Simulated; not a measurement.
# The 1T-HgI2 bilayer (AA) under a gate, part 2 of 2

Aim: charge, voltage and capacitance of the 1T-HgI2 bilayer (AA) in a field-effect set-up.

Plane-wave DFT, PBE-D3(BJ), built-in PAW.

So far. Step 9 (Gated layer, added electrons -10×10¹³ per cm²): Against the uncharged case this takes -6.27 V.

## Step 10: The series together

This step: plane-wave DFT, PBE-D3(BJ), built-in PAW; charging by gates.

The potential behind each gate is read from every run and counted from the uncharged case.

Voltage on the gate against the layer's Fermi level, from the uncharged case. The gate voltage by added electrons:

```
added electrons (10¹³ per cm²)  gate voltage (V)
                        -10.00             -6.27
                         -3.00             -2.33
                         -1.00             -1.18
                          0.00                 0
                          1.00              1.18
                          3.00              2.33
                         10.00              6.12
```

Charge step over voltage step between neighbouring densities. The total capacitance by added electrons:

```
added electrons (10¹³ per cm²)  total capacitance (µF/cm²)
                         -6.50                        2.84
                         -2.00                        2.80
                         -0.50                        1.36
                          0.50                        1.35
                          2.00                        2.80
                          6.50                        2.96
```

Work function of the face away from the gate. Table of work function of the far face by added electrons:

```
added electrons (1e13 /cm²)  work function of the far face (eV)
                     -10.00                                5.97
                      -3.00                                5.97
                      -1.00                                5.97
                       0.00                                5.40
                       1.00                                4.84
                       3.00                                4.85
                      10.00                                4.90
```

By hand: 10¹³ electrons per cm² are 0.001 e/Å², which by Gauss's law end a field of 0.181 V/Å. At 10×10¹³ holes per cm² the field towards a gate is 1.810 V/Å, which over the 4 Å from the outer atoms would drop 7.24 V; the run needs 6.27 V.

## Step 11: Relaxing the charged layer, added electrons -10×10¹³ per cm²

This step: plane-wave DFT, PBE-D3(BJ), built-in PAW.

The charged layer is pulled towards the gate and its bonds change, so the atoms are relaxed with one height held.

File input.yaml:

```yaml
crystal:
  lattice:
    - [4.2867437553, 0.0, 0.0]
    - [-2.1433718776, 3.7124289916, 0.0]
    - [0.0, 0.0, 49.8622457107]
  atoms:
    - { symbol: I, position: [0.6666666667, 0.3333333333, 0.3970940281] }
    - { symbol: Hg, position: [0.0, 0.0, 0.4323760181] }
    - { symbol: I, position: [0.3333333333, 0.6666666667, 0.4675463546] }
    - { symbol: I, position: [0.6666666667, 0.3333333333, 0.5324536454] }
    - { symbol: Hg, position: [0.0, 0.0, 0.5676239819] }
    - { symbol: I, position: [0.3333333333, 0.6666666667, 0.6029059719] }
  periodic: [true, true, false]
  symmetry: { detect: true }
total_charge: 0.159142
kpoints:
  mp_grid: { grid: [18, 18, 1] }
hamiltonian:
  xc: pbe
  dispersion: d3bj
scf:
  occupations: { method: fermi_dirac, width: 0.05 }
  convergence: { dr2_threshold: 1.0e-09 }
relax:
  f_tol: 0.003
  max_steps: 50
  constraints: [{ site: 3, fix: z }]
external_charges:
  - { charge: 0, barrier: 10, axis: 3, height: 32.562, sigma: 0.25 }
  - { charge: -0.159142, axis: 3, height: 34.062, sigma: 0.33 }
output:
  write_potential: true
  write_density: true
  volumetric_format: npy
```

Launch:

```bash
> dft run input.yaml --threads 4 --pin off --max-ram 12288MiB --backend cpu --events-out ev --progress --plain --runs-dir out
```

Run time: 4 min. Hardware: 4 threads of Arm Neoverse V2, shared host; peak memory 2.1 GiB.

The steps of the relaxation:

```
step  energy less that of the first step (eV)  largest force component (eV/Å)
   1                                   0.0000                          0.2372
   2                                  -0.0065                          0.0791
   3                                  -0.0072                          0.0252
   4                                  -0.0073                          0.0156
   5                                  -0.0073                          0.0009
```

Forces are held to the 6 operations that the run works with; a distortion that breaks them can't arise in this run.

The atoms that moved most (Å):

```
atom     dx     dy     dz  length
 Hg5  0.000  0.000  0.058   0.058
 Hg2  0.000  0.000  0.034   0.034
  I3  0.000  0.000  0.029   0.029
  I1  0.000  0.000  0.028   0.028
```

Final coordinates:

```xyz
6
Lattice="4.2867 0.0000 0.0000 -2.1434 3.7124 0.0000 0.0000 0.0000 49.8622" Properties=species:S:1:pos:R:3
I     2.1434    1.2375   19.8279
Hg    0.0000    0.0000   21.5928
I     0.0000    2.4750   23.3421
I     2.1434    1.2375   26.5493
Hg    0.0000    0.0000   28.3606
I     0.0000    2.4750   30.0573
```

This step gave:

```yaml
energy_at_zero_smearing: -57680.2102 eV
potential_beyond_the_upper_barrier_and_gate_less_the_barrier_from_the_fermi_level: 11.27 eV
```

The relaxation took 5 steps and lowered the energy by 0.0073 eV; the largest force on the free atoms ends at 9.3e-4 eV/Å.

## Step 12: Relaxing the charged layer, added electrons 10×10¹³ per cm²

input.yaml, as its differences from that of step 11:

```diff
@@ -14,3 +14,3 @@
   symmetry: { detect: true }
-total_charge: 0.159142
+total_charge: -0.159142
 kpoints:
@@ -29,3 +29,3 @@
   - { charge: 0, barrier: 10, axis: 3, height: 32.562, sigma: 0.25 }
-  - { charge: -0.159142, axis: 3, height: 34.062, sigma: 0.33 }
+  - { charge: 0.159142, axis: 3, height: 34.062, sigma: 0.33 }
 output:
```

Run time: 3.1 min. Hardware: 4 threads; peak memory 2.1 GiB.

Step by step:

```
step  energy less that of the first step (eV)  largest force component (eV/Å)
   1                                   0.0000                          0.3365
   2                                  -0.0113                          0.0796
   3                                  -0.0119                          0.0403
   4                                  -0.0121                          0.0021
```

Forces are held to the 6 operations that the run works with; a distortion that breaks them can't arise in this run.

The atoms that moved most (Å):

```
atom     dx     dy      dz  length
 Hg5  0.000  0.000  -0.077   0.077
  I6  0.000  0.000  -0.021   0.021
 Hg2  0.000  0.000  -0.008   0.008
  I1  0.000  0.000  -0.007   0.007
```

The relaxed structure:

```xyz
6
Lattice="4.2867 0.0000 0.0000 -2.1434 3.7124 0.0000 0.0000 0.0000 49.8622" Properties=species:S:1:pos:R:3
I     2.1434    1.2375   19.7932
Hg    0.0000    0.0000   21.5511
I     0.0000    2.4750   23.3177
I     2.1434    1.2375   26.5493
Hg    0.0000    0.0000   28.2257
I     0.0000    2.4750   30.0409
```

This step gave:

```
energy at zero smearing                                                             : -57681.8436 eV
potential beyond the upper barrier and gate, less the barrier, from the Fermi level : -0.9404 eV
```

The relaxation took 4 steps and lowered the energy by 0.012 eV; the largest force on the free atoms ends at 0.0021 eV/Å.

## Step 13: A changed input: scf.lower_state_search = "light"

A run with a changed input: it repeats the earlier run at 1 × 10¹³ added electrons per cm² with scf.lower_state_search to light.

input.yaml, the sections that differ from step 12:

```yaml
total_charge: -0.015914
kpoints:
  mp_grid: { grid: [48, 48, 1] }
scf:
  occupations: { method: fermi_dirac, width: 0.02585 }
  convergence: { dr2_threshold: 1.0e-10 }
  lower_state_search: light
output:
  forces: true
  eigenvalues: true
  write_potential: true
  write_density: true
  volumetric_format: npy
external_charges:
  - { charge: 0, barrier: 10, axis: 3, height: 32.562, sigma: 0.25 }
  - { charge: 0.015914, axis: 3, height: 34.062, sigma: 0.33 }
# crystal, hamiltonian: as in step 12
# relax: removed
```

Wall time 8.5 min (4 threads); peak memory 6.3 GiB; 34 min of CPU time.

This step gave:

```
energy at zero smearing                                                             : -57681.6050 eV
potential beyond the upper barrier and gate, less the barrier, from the Fermi level : 3.910 eV
```

Force by atom:

```
atom  x (eV/Å)  y (eV/Å)  z (eV/Å)   size
  I1     0.000     0.000    -0.002  0.002
 Hg2     0.000     0.000    -0.008  0.008
  I3     0.000     0.000     0.011  0.011
  I4     0.000     0.000     0.007  0.007
 Hg5     0.000     0.000    -0.054  0.054
  I6     0.000     0.000    -0.195  0.195
```

```
                                                                                quantity  this run  earlier run  difference
potential beyond the upper barrier and gate, less the barrier, from the Fermi level (eV)     3.910        3.910           0
```

Nothing in the table moves by 0.01 in its unit.

## Step 14: The same run with other settings

Another changed input: it repeats the earlier run at 1 × 10¹³ added electrons per cm² with basis.ecutwfc to 300 eV.

input.yaml, as its differences from that of step 13:

```diff
@@ -23,3 +23,2 @@
   convergence: { dr2_threshold: 1.0e-10 }
-  lower_state_search: light
 output:
@@ -33 +32,3 @@
   - { charge: 0.015914, axis: 3, height: 34.062, sigma: 0.33 }
+basis:
+  ecutwfc: "300 eV"
```

Elapsed: 5 min, on 4 threads; peak memory 4 GiB.

```
                                                                                quantity  this run  earlier run  difference
potential beyond the upper barrier and gate, less the barrier, from the Fermi level (eV)     3.914        3.910      0.0039
```

Nothing in the table moves by 0.01 in its unit.

The change did no harm here.

## Step 15: Outcome

- gap with uncharged gates: 1.26 eV
- gate voltage at 10×10¹³ holes per cm²: -6.27 V
- gate voltage at 10×10¹³ electrons per cm²: +6.12 V
- total capacitance near 6.5×10¹³ holes per cm²: 2.84 µF/cm²

**Reading.** Putting 10×10¹³ holes per cm² on the layer takes -6.27 V on the gate; how far the Fermi level moves against the bands is taken for single layers without spin and with an even electron count alone. Between the first holes and the first electrons the voltage runs over 2.36 V: the drop across the plates for that charge, plus the way of the Fermi level through the region of the 1.26 eV gap. The zero of the voltage lies where the smearing puts the uncharged Fermi level. Plates 4 Å apart would give 2.21 µF/cm² in vacuum; the computed total runs from 1.4 to 2.96 µF/cm². A value over that of the plates means that the screening charge has its centre outside the outer atoms; a low density of states works the other way. Few carriers sample few k-points, so the slopes at the lowest densities depend on the mesh and on the temperature. The gates are charged sheets behind model barriers, not atoms. Spin-orbit coupling is left out, which matters for the bands of elements this heavy.

[Logs are printed without paths, hosts, clocks, repeated set-up lines and the standing remarks that a program may print on its own settings, such as how far it seeks lower states.]

[Hosts, paths, dates, database ids (printed as entryN), source tags and the programs' standing remarks are cut or masked in the printed files.]

[Maps of the electrostatic potential energy from the program leave out the sawtooth potential of an applied field or a dipole correction, so their vacuum need not be flat; planar profiles and work functions include it.]
